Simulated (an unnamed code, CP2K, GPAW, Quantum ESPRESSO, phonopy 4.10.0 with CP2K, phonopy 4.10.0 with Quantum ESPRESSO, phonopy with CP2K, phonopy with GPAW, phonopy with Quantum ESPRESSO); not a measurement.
# GeTe3Pb (Pm-3m): zone-centre modes from displaced atoms, part 2 of 3

Wanted: relaxed cell and Γ modes of GeTe3Pb (Pm-3m), from more than one program.

unnamed code; DFT LDA, scalar-relativistic, plane waves, PAW (first level; the others are named where they enter).

So far, highest optical zone-centre mode (no LO-TO term) (cm⁻¹): step 5 (reference phonons by linear response) 181.

The structure was built from a prototype and need not be the compound's stable phase.

### 7. Force constants by phonopy, Quantum ESPRESSO LDA

Level of this step: DFT LDA, plane waves, GBRV ultrasoft pseudopotentials (phonopy 4.10.0 with Quantum ESPRESSO).

Forces over shifts give the constants, symmetry fills in the rest, and the drift of the forces is removed so that the acoustic modes vanish at Γ.

Contents of phonons.py:

```python
import numpy as np
import phonopy

ph = phonopy.load('phonopy_disp.yaml', produce_fc=False, is_nac=False)
f = np.load('forces.npy')
ph.forces = f - f.mean(axis=1, keepdims=True)
ph.produce_force_constants()
ph.symmetrize_force_constants()
ph.run_qpoints([[0, 0, 0]])
print('THz', np.round(ph.qpoints.frequencies[0], 3))
ph.set_irreps([0, 0, 0], degeneracy_tolerance=0.05)
ph.show_irreps()
```

Run with:

```console
python phonons.py
```

Log:

```text
THz [-2.177 -2.177 -2.177 -1.383 -1.383 -1.383 -1.128 -1.128 -1.128 -0.
 -0.     0.     5.519  5.519  5.519]

-------------------------------
  Irreducible representations
-------------------------------
q-point: [0. 0. 0.]
Point group: m-3m
Point group at q-point: m-3m

Original rotation matrices:

     1         2         3         4         5         6
 --------  --------  --------  --------  --------  --------
  1  0  0  -1  0  0   0 -1  0   0  1  0  -1  0  0   1  0  0
  0  1  0   0 -1  0   1  0  0  -1  0  0   0 -1  0   0  1  0
  0  0  1   0  0 -1   0  0  1   0  0 -1   0  0  1   0  0 -1

     7         8         9        10        11        12
 --------  --------  --------  --------  --------  --------
  0  1  0   0 -1  0   1  0  0  -1  0  0   0 -1  0   0  1  0
 -1  0  0   1  0  0   0 -1  0   0  1  0  -1  0  0   1  0  0
  0  0  1   0  0 -1   0  0 -1   0  0  1   0  0 -1   0  0  1

    13        14        15        16        17        18
 --------  --------  --------  --------  --------  --------
 -1  0  0   1  0  0   0  1  0   0 -1  0   0  0  1   0  0 -1
  0  1  0   0 -1  0   1  0  0  -1  0  0   1  0  0  -1  0  0
  0  0 -1   0  0  1   0  0 -1   0  0  1   0  1  0   0 -1  0

    19        20        21        22        23        24
 --------  --------  --------  --------  --------  --------
  0  0  1   0  0 -1   0  0  1   0  0 -1   0  0  1   0  0 -1
  0 -1  0   0  1  0  -1  0  0   1  0  0   0  1  0   0 -1  0
  1  0  0  -1  0  0   0 -1  0   0  1  0  -1  0  0   1  0  0

    25        26        27        28        29        30
 --------  --------  --------  --------  --------  --------
  0  0 -1   0  0  1   0  0 -1   0  0  1   0  0 -1   0  0  1
  1  0  0  -1  0  0   0 -1  0   0  1  0  -1  0  0   1  0  0
  0 -1  0   0  1  0  -1  0  0   1  0  0   0  1  0   0 -1  0

    31        32        33        34        35        36
 --------  --------  --------  --------  --------  --------
  0  0 -1   0  0  1   0  1  0   0 -1  0   1  0  0  -1  0  0
[...]
37        38        39        40        41        42
 --------  --------  --------  --------  --------  --------
[...]
43        44        45        46        47        48
 --------  --------  --------  --------  --------  --------
[...]
Transformation matrix:

 1.000  0.000  0.000
 0.000  1.000  0.000
 0.000  0.000  1.000

Rotation matrices after transformation matrix:

     E         i        C4        S4       C4^2       sgh
 --------  --------  --------  --------  --------  --------
[...]
C4        S4       C4^2       sgh       C2        sgd
 --------  --------  --------  --------  --------  --------
[...]
C4^2       sgh       C2        sgd       C3        S6
 --------  --------  --------  --------  --------  --------
[...]
C2        sgd       C3        S6        C4        S4
 --------  --------  --------  --------  --------  --------
[...]
C3        S6        C2        sgd       C3        S6
 --------  --------  --------  --------  --------  --------
[...]
C4        S4        C3        S6        C4        S4
 --------  --------  --------  --------  --------  --------
[...]
0  1  0   0 -1  0   0  0  1   0  0 -1   0  0  1   0  0 -1
  1  0  0  -1  0  0   1  0  0  -1  0  0   0 -1  0   0  1  0

    C3        S6        C2        sgd       C3        S6
 --------  --------  --------  --------  --------  --------
  0 -1  0   0  1  0  -1  0  0   1  0  0   0 -1  0   0  1  0
  0  0  1   0  0 -1   0  0  1   0  0 -1   0  0 -1   0  0  1
 -1  0  0   1  0  0   0  1  0   0 -1  0   1  0  0  -1  0  0

    C2        sgd       C3        S6        C4        S4
 --------  --------  --------  --------  --------  --------
 -1  0  0   1  0  0   0  1  0   0 -1  0   1  0  0  -1  0  0
  0  0 -1   0  0  1   0  0 -1   0  0  1   0  0 -1   0  0  1
  0 -1  0   0  1  0  -1  0  0   1  0  0   0  1  0   0 -1  0

Character table:

  1 (  -2.177): T1u
    ( 3,   0.0) ( 3, 180.0) ( 1,   0.0) ( 1, 180.0) ( 1, 180.0) ( 1,   0.0)
    ( 1,   0.0) ( 1, 180.0) ( 1, 180.0) ( 1,   0.0) ( 1, 180.0) ( 1,   0.0)
    ( 1, 180.0) ( 1,   0.0) ( 1, 180.0) ( 1,   0.0) ( 0,   0.0) ( 0,   0.0)
    ( 1, 180.0) ( 1,   0.0) ( 0,   0.0) ( 0,   0.0) ( 1,   0.0) ( 1, 180.0)
    ( 0,   0.0) ( 0,   0.0) ( 1, 180.0) ( 1,   0.0) ( 0,   0.0) ( 0,   0.0)
    ( 1,   0.0) ( 1, 180.0) ( 0,   0.0) ( 0,   0.0) ( 1,   0.0) ( 1, 180.0)
    ( 0,   0.0) ( 0,   0.0) ( 1, 180.0) ( 1,   0.0) ( 0,   0.0) ( 0,   0.0)
    ( 1, 180.0) ( 1,   0.0) ( 0,   0.0) ( 0,   0.0) ( 1,   0.0) ( 1, 180.0)

  4 (  -1.383): T2u
    ( 3,   0.0) ( 3, 180.0) ( 1, 180.0) ( 1,   0.0) ( 1, 180.0) ( 1,   0.0)
    ( 1, 180.0) ( 1,   0.0) ( 1, 180.0) ( 1,   0.0) ( 1,   0.0) ( 1, 180.0)
    ( 1, 180.0) ( 1,   0.0) ( 1,   0.0) ( 1, 180.0) ( 0,   0.0) ( 0,   0.0)
    ( 1,   0.0) ( 1, 180.0) ( 0,   0.0) ( 0,   0.0) ( 1, 180.0) ( 1,   0.0)
    ( 0,   0.0) ( 0,   0.0) ( 1,   0.0) ( 1, 180.0) ( 0,   0.0) ( 0,   0.0)
    ( 1, 180.0) ( 1,   0.0) ( 0,   0.0) ( 0,   0.0) ( 1, 180.0) ( 1,   0.0)
    ( 0,   0.0) ( 0,   0.0) ( 1,   0.0) ( 1, 180.0) ( 0,   0.0) ( 0,   0.0)
    ( 1,   0.0) ( 1, 180.0) ( 0,   0.0) ( 0,   0.0) ( 1, 180.0) ( 1,   0.0)

  7 (  -1.128): T1u
[...]
10 (   0.000): T1u
[...]
13 (   5.519): T1u
    ( 3,   0.0) ( 3, 180.0) ( 1,   0.0) ( 1, 180.0) ( 1, 180.0) ( 1,   0.0)
    ( 1,   0.0) ( 1, 180.0) ( 1, 180.0) ( 1,   0.0) ( 1, 180.0) ( 1,   0.0)
    ( 1, 180.0) ( 1,   0.0) ( 1, 180.0) ( 1,   0.0) ( 0,   0.0) ( 0,   0.0)
    ( 1, 180.0) ( 1,   0.0) ( 0,   0.0) ( 0,   0.0) ( 1,   0.0) ( 1, 180.0)
    ( 0,   0.0) ( 0,   0.0) ( 1, 180.0) ( 1,   0.0) ( 0,   0.0) ( 0,   0.0)
    ( 1,   0.0) ( 1, 180.0) ( 0,   0.0) ( 0,   0.0) ( 1,   0.0) ( 1, 180.0)
    ( 0,   0.0) ( 0,   0.0) ( 1, 180.0) ( 1,   0.0) ( 0,   0.0) ( 0,   0.0)
    ( 1, 180.0) ( 1,   0.0) ( 0,   0.0) ( 0,   0.0) ( 1,   0.0) ( 1, 180.0)
```

Numbers from this step:

| Property | Result |
| --- | --- |
| highest optical zone-centre mode (no LO-TO term) | 184.1 cm⁻¹ |
| lowest optical zone-centre mode | -72.61 cm⁻¹ |

No LO-TO term; unit eigenvectors of the mass-weighted matrix. Modes at Γ, with each element's share of the kinetic energy (negative means imaginary):

```
mode  frequency (cm⁻¹)  symmetry  Pb %  Ge %  Te %
   1             -72.6       T1u    35     9    56
   2             -72.6       T1u    35     9    56
   3             -72.6       T1u    35     9    56
   4             -46.1       T2u     0     0   100
   5             -46.1       T2u     0     0   100
   6             -46.1       T2u     0     0   100
   7             -37.6       T1u    33    40    26
   8             -37.6       T1u    33    40    26
   9             -37.6       T1u    33    40    26
  10               0.0       T1u    31    11    58
  11               0.0       T1u    31    11    58
  12               0.0       T1u    31    11    58
  13             184.1       T1u     0    40    60
  14             184.1       T1u     0    40    60
  15             184.1       T1u     0    40    60
```

The highest optical mode goes from 181 cm⁻¹ in the first level to 184 cm⁻¹ in the same cell.

### 8. Side by side: unnamed-code LDA and Quantum ESPRESSO LDA GBRV ultrasoft 45

Both runs label their modes, so like is set beside like.

Numbers from this step:

- root-mean-square difference: 2.53 cm⁻¹
- largest difference: 3.2 cm⁻¹

Optical modes, paired by symmetry label. Frequencies side by side, by row:

```
q (reciprocal lattice)  mode  unnamed LDA (cm⁻¹)  Quantum ESPRESSO LDA GBRV ultrasoft 45 (cm⁻¹)
                 0 0 0     1              -71.1                                          -72.6
                 0 0 0     2              -71.1                                          -72.6
                 0 0 0     3              -71.1                                          -72.6
                 0 0 0     4              -44.4                                          -46.1
                 0 0 0     5              -44.4                                          -46.1
                 0 0 0     6              -44.4                                          -46.1
                 0 0 0     7              -34.4                                          -37.6
                 0 0 0     8              -34.4                                          -37.6
                 0 0 0     9              -34.4                                          -37.6
                 0 0 0    13              180.9                                          184.1
                 0 0 0    14              180.9                                          184.1
                 0 0 0    15              180.9                                          184.1
```

The largest difference on the solved modes is 3.2 cm⁻¹, 1.8 % of the first level's highest frequency, on a mode that goes from 34i to 38i cm⁻¹.

### 9. Displaced cells, CP2K LDA DZVP-MOLOPT-SR-GTH

Gaussian orbitals (DZVP-MOLOPT-SR-GTH) carry the states and a plane-wave grid the density; both limit the forces.

This step: DFT LDA, Gaussian and plane waves, DZVP-MOLOPT-SR-GTH basis, GTH pseudopotentials (CP2K 2026.2).

Contents of forces.py:

```python
import os
import numpy as np
from ase.io import read, write
from ase.units import Rydberg
from ase.calculators.cp2k import CP2K
from glob import glob

INP = '''&FORCE_EVAL
 &DFT
  &XC
   &XC_FUNCTIONAL PADE
   &END
  &END
  &MGRID
   REL_CUTOFF 60
  &END
  &QS
   EPS_DEFAULT 1E-12
  &END
  &KPOINTS
   SCHEME MONKHORST-PACK 6 6 6
   GAMMA_CENTERED T
  &END
  &SCF
   EPS_SCF 2E-8
   SCF_GUESS ATOMIC
   ADDED_MOS 10
   &DIAGONALIZATION
   &END
   &MIXING
    METHOD BROYDEN_MIXING
    ALPHA 0.2
    NBUFFER 10
   &END
   &SMEAR
    METHOD FERMI_DIRAC
    ELECTRONIC_TEMPERATURE 1160
   &END
  &END
 &END
&END'''

def calculator(label):
    return CP2K(command='mpirun -n 2 cp2k.psmp -s', label=label, xc=None, basis_set='DZVP-MOLOPT-SR-GTH', basis_set_file='BASIS_MOLOPT',
                potential_file='GTH_POTENTIALS', pseudo_potential='GTH-PADE', cutoff=400 * Rydberg, max_scf=200,
                stress_tensor=False, print_level='MEDIUM', inp=INP)

forces = []
for name in sorted(glob('POSCAR-*')):
    atoms = read(name, format='vasp')
    atoms.calc = calculator(name.replace('POSCAR', 'disp'))
    forces.append(atoms.get_forces())
    print(name, 'energy', round(atoms.get_potential_energy(), 6), 'eV  largest force', round(float(abs(forces[-1]).max()), 5), 'eV/A', flush=True)
    atoms.calc.close()
np.save('forces.npy', np.array(forces))
```

Contents of POSCAR:

```
Pb Ge Te
 1.0000000000000000
     5.3183740233895307   -0.0000000000000000    0.0000000000000000
    -0.0000000000000000    5.3183740233895307    0.0000000000000000
     0.0000000000000000    0.0000000000000000    5.3183740233895307
 Pb  Ge  Te 
   1   1   3
Direct
 -0.0000000000000000  0.0000000000000000  0.0000000000000000
  0.4999999999999999  0.4999999999999999  0.4999999999999999
  0.4999999999999999  0.4999999999999999  0.0000000000000000
  0.4999999999999999 -0.0000000000000000  0.4999999999999999
  0.0000000000000000  0.4999999999999999  0.4999999999999999
```

Contents of displace.py:

```python
import phonopy
from phonopy.interface.calculator import read_crystal_structure, write_supercells_with_displacements

cell, info = read_crystal_structure('POSCAR', interface_mode='vasp')
ph = phonopy.Phonopy(cell, supercell_matrix=[1, 1, 1], primitive_matrix='P')
ph.generate_displacements(distance=0.02)
write_supercells_with_displacements('vasp', ph.supercell, ph.supercells_with_displacements)
ph.save('phonopy_disp.yaml')
print(len(ph.supercells_with_displacements), 'displaced supercells of', len(ph.supercell), 'atoms')
```

Run with:

```console
python displace.py
python forces.py
```

Log:

```text
POSCAR-001 energy -878.48465 eV  largest force 0.03677 eV/A
POSCAR-002 energy -878.48382 eV  largest force 0.09884 eV/A
POSCAR-003 energy -878.483556 eV  largest force 0.11492 eV/A
```

The largest force components lie between 0.037 and 0.11 eV/Å.

### 10. Force constants by phonopy, CP2K LDA DZVP-MOLOPT-SR-GTH

phonons.py is that of step 7.

Run with:

```console
python phonons.py
```

Log:

```text
THz [-2.251 -2.251 -2.251 -1.35  -1.35  -1.35  -1.219 -1.219 -1.219 -0.
  0.     0.     5.129  5.129  5.129]

-------------------------------
  Irreducible representations
-------------------------------
q-point: [0. 0. 0.]
Point group: m-3m
Point group at q-point: m-3m

Original rotation matrices:

     1         2         3         4         5         6
 --------  --------  --------  --------  --------  --------
  1  0  0  -1  0  0   0 -1  0   0  1  0  -1  0  0   1  0  0
  0  1  0   0 -1  0   1  0  0  -1  0  0   0 -1  0   0  1  0
  0  0  1   0  0 -1   0  0  1   0  0 -1   0  0  1   0  0 -1

     7         8         9        10        11        12
 --------  --------  --------  --------  --------  --------
  0  1  0   0 -1  0   1  0  0  -1  0  0   0 -1  0   0  1  0
 -1  0  0   1  0  0   0 -1  0   0  1  0  -1  0  0   1  0  0
  0  0  1   0  0 -1   0  0 -1   0  0  1   0  0 -1   0  0  1

    13        14        15        16        17        18
 --------  --------  --------  --------  --------  --------
 -1  0  0   1  0  0   0  1  0   0 -1  0   0  0  1   0  0 -1
  0  1  0   0 -1  0   1  0  0  -1  0  0   1  0  0  -1  0  0
  0  0 -1   0  0  1   0  0 -1   0  0  1   0  1  0   0 -1  0

    19        20        21        22        23        24
 --------  --------  --------  --------  --------  --------
  0  0  1   0  0 -1   0  0  1   0  0 -1   0  0  1   0  0 -1
  0 -1  0   0  1  0  -1  0  0   1  0  0   0  1  0   0 -1  0
  1  0  0  -1  0  0   0 -1  0   0  1  0  -1  0  0   1  0  0

    25        26        27        28        29        30
 --------  --------  --------  --------  --------  --------
  0  0 -1   0  0  1   0  0 -1   0  0  1   0  0 -1   0  0  1
  1  0  0  -1  0  0   0 -1  0   0  1  0  -1  0  0   1  0  0
  0 -1  0   0  1  0  -1  0  0   1  0  0   0  1  0   0 -1  0

    31        32        33        34        35        36
 --------  --------  --------  --------  --------  --------
  0  0 -1   0  0  1   0  1  0   0 -1  0   1  0  0  -1  0  0
[...]
37        38        39        40        41        42
 --------  --------  --------  --------  --------  --------
[...]
43        44        45        46        47        48
 --------  --------  --------  --------  --------  --------
[...]
Transformation matrix:

 1.000  0.000  0.000
 0.000  1.000  0.000
 0.000  0.000  1.000

Rotation matrices after transformation matrix:

     E         i        C4        S4       C4^2       sgh
 --------  --------  --------  --------  --------  --------
[...]
C4        S4       C4^2       sgh       C2        sgd
 --------  --------  --------  --------  --------  --------
[...]
C4^2       sgh       C2        sgd       C3        S6
 --------  --------  --------  --------  --------  --------
[...]
C2        sgd       C3        S6        C4        S4
 --------  --------  --------  --------  --------  --------
[...]
C3        S6        C2        sgd       C3        S6
 --------  --------  --------  --------  --------  --------
[...]
C4        S4        C3        S6        C4        S4
 --------  --------  --------  --------  --------  --------
[...]
0  1  0   0 -1  0   0  0  1   0  0 -1   0  0  1   0  0 -1
  1  0  0  -1  0  0   1  0  0  -1  0  0   0 -1  0   0  1  0

    C3        S6        C2        sgd       C3        S6
 --------  --------  --------  --------  --------  --------
  0 -1  0   0  1  0  -1  0  0   1  0  0   0 -1  0   0  1  0
  0  0  1   0  0 -1   0  0  1   0  0 -1   0  0 -1   0  0  1
 -1  0  0   1  0  0   0  1  0   0 -1  0   1  0  0  -1  0  0

    C2        sgd       C3        S6        C4        S4
 --------  --------  --------  --------  --------  --------
 -1  0  0   1  0  0   0  1  0   0 -1  0   1  0  0  -1  0  0
  0  0 -1   0  0  1   0  0 -1   0  0  1   0  0 -1   0  0  1
  0 -1  0   0  1  0  -1  0  0   1  0  0   0  1  0   0 -1  0

Character table:

  1 (  -2.251): T1u
    ( 3,   0.0) ( 3, 180.0) ( 1,   0.0) ( 1, 180.0) ( 1, 180.0) ( 1,   0.0)
    ( 1,   0.0) ( 1, 180.0) ( 1, 180.0) ( 1,   0.0) ( 1, 180.0) ( 1,   0.0)
    ( 1, 180.0) ( 1,   0.0) ( 1, 180.0) ( 1,   0.0) ( 0,   0.0) ( 0,   0.0)
    ( 1, 180.0) ( 1,   0.0) ( 0,   0.0) ( 0,   0.0) ( 1,   0.0) ( 1, 180.0)
    ( 0,   0.0) ( 0,   0.0) ( 1, 180.0) ( 1,   0.0) ( 0,   0.0) ( 0,   0.0)
    ( 1,   0.0) ( 1, 180.0) ( 0,   0.0) ( 0,   0.0) ( 1,   0.0) ( 1, 180.0)
    ( 0,   0.0) ( 0,   0.0) ( 1, 180.0) ( 1,   0.0) ( 0,   0.0) ( 0,   0.0)
    ( 1, 180.0) ( 1,   0.0) ( 0,   0.0) ( 0,   0.0) ( 1,   0.0) ( 1, 180.0)

  4 (  -1.350): T2u
    ( 3,   0.0) ( 3, 180.0) ( 1, 180.0) ( 1,   0.0) ( 1, 180.0) ( 1,   0.0)
    ( 1, 180.0) ( 1,   0.0) ( 1, 180.0) ( 1,   0.0) ( 1,   0.0) ( 1, 180.0)
    ( 1, 180.0) ( 1,   0.0) ( 1,   0.0) ( 1, 180.0) ( 0,   0.0) ( 0,   0.0)
    ( 1,   0.0) ( 1, 180.0) ( 0,   0.0) ( 0,   0.0) ( 1, 180.0) ( 1,   0.0)
    ( 0,   0.0) ( 0,   0.0) ( 1,   0.0) ( 1, 180.0) ( 0,   0.0) ( 0,   0.0)
    ( 1, 180.0) ( 1,   0.0) ( 0,   0.0) ( 0,   0.0) ( 1, 180.0) ( 1,   0.0)
    ( 0,   0.0) ( 0,   0.0) ( 1,   0.0) ( 1, 180.0) ( 0,   0.0) ( 0,   0.0)
    ( 1,   0.0) ( 1, 180.0) ( 0,   0.0) ( 0,   0.0) ( 1, 180.0) ( 1,   0.0)

  7 (  -1.219): T1u
[...]
10 (  -0.000): T1u
[...]
13 (   5.129): T1u
    ( 3,   0.0) ( 3, 180.0) ( 1,   0.0) ( 1, 180.0) ( 1, 180.0) ( 1,   0.0)
    ( 1,   0.0) ( 1, 180.0) ( 1, 180.0) ( 1,   0.0) ( 1, 180.0) ( 1,   0.0)
    ( 1, 180.0) ( 1,   0.0) ( 1, 180.0) ( 1,   0.0) ( 0,   0.0) ( 0,   0.0)
    ( 1, 180.0) ( 1,   0.0) ( 0,   0.0) ( 0,   0.0) ( 1,   0.0) ( 1, 180.0)
    ( 0,   0.0) ( 0,   0.0) ( 1, 180.0) ( 1,   0.0) ( 0,   0.0) ( 0,   0.0)
    ( 1,   0.0) ( 1, 180.0) ( 0,   0.0) ( 0,   0.0) ( 1,   0.0) ( 1, 180.0)
    ( 0,   0.0) ( 0,   0.0) ( 1, 180.0) ( 1,   0.0) ( 0,   0.0) ( 0,   0.0)
    ( 1, 180.0) ( 1,   0.0) ( 0,   0.0) ( 0,   0.0) ( 1,   0.0) ( 1, 180.0)
```

Worked out from the results:

```yaml
highest_optical_zone_centre_mode_no_lo_to_term: 171.1 cm⁻¹
lowest_optical_zone_centre_mode: -75.09 cm⁻¹
```

No LO-TO term; unit eigenvectors of the mass-weighted matrix. The modes at Γ (shares of kinetic energy by element, %) (negative means imaginary):

```
mode  frequency (cm⁻¹)  symmetry  Pb %  Ge %  Te %
   1             -75.1       T1u    32    13    55
   2             -75.1       T1u    32    13    55
   3             -75.1       T1u    32    13    55
   4             -45.0       T2u     0     0   100
   5             -45.0       T2u     0     0   100
   6             -45.0       T2u     0     0   100
   7             -40.7       T1u    37    42    21
   8             -40.7       T1u    37    42    21
   9             -40.7       T1u    37    42    21
  10               0.0       T1u    31    11    58
  11               0.0       T1u    31    11    58
  12               0.0       T1u    31    11    58
  13             171.1       T1u     0    34    66
  14             171.1       T1u     0    34    66
  15             171.1       T1u     0    34    66
```

The highest optical mode goes from 181 cm⁻¹ in the first level to 171 cm⁻¹ in the same cell.

### 11. The two compared: unnamed-code LDA and CP2K LDA DZVP-MOLOPT-SR-GTH 400

Worked out from the results:

```
root-mean-square difference : 6.17 cm⁻¹
largest difference          : 9.8 cm⁻¹
```

Optical modes, paired by symmetry label. Frequencies side by side, by row:

```
q (reciprocal lattice)  mode  unnamed LDA (cm⁻¹)  CP2K LDA DZVP-MOLOPT-SR-GTH 400 (cm⁻¹)
                 0 0 0     1              -71.1                                   -75.1
                 0 0 0     2              -71.1                                   -75.1
                 0 0 0     3              -71.1                                   -75.1
                 0 0 0     4              -44.4                                     -45
                 0 0 0     5              -44.4                                     -45
                 0 0 0     6              -44.4                                     -45
                 0 0 0     7              -34.4                                   -40.7
                 0 0 0     8              -34.4                                   -40.7
                 0 0 0     9              -34.4                                   -40.7
                 0 0 0    13              180.9                                   171.1
                 0 0 0    14              180.9                                   171.1
                 0 0 0    15              180.9                                   171.1
```

The largest difference on the solved modes is 9.8 cm⁻¹, 5.4 % of the first level's highest frequency, on a mode that goes from 181 to 171 cm⁻¹.

(Part 2 of 3 ends here.)

[Host names and launcher messages were left out of these logs when they were recorded.]

[Logs are printed without paths, hosts, clocks, repeated set-up lines and the standing remarks that a program may print on its own settings, such as how far it seeks lower states.]

[Hosts, paths, dates, database ids (printed as entryN), source tags and the programs' standing remarks are cut or masked in the printed files.]

[This study's Quantum ESPRESSO runs used version 7.5.]
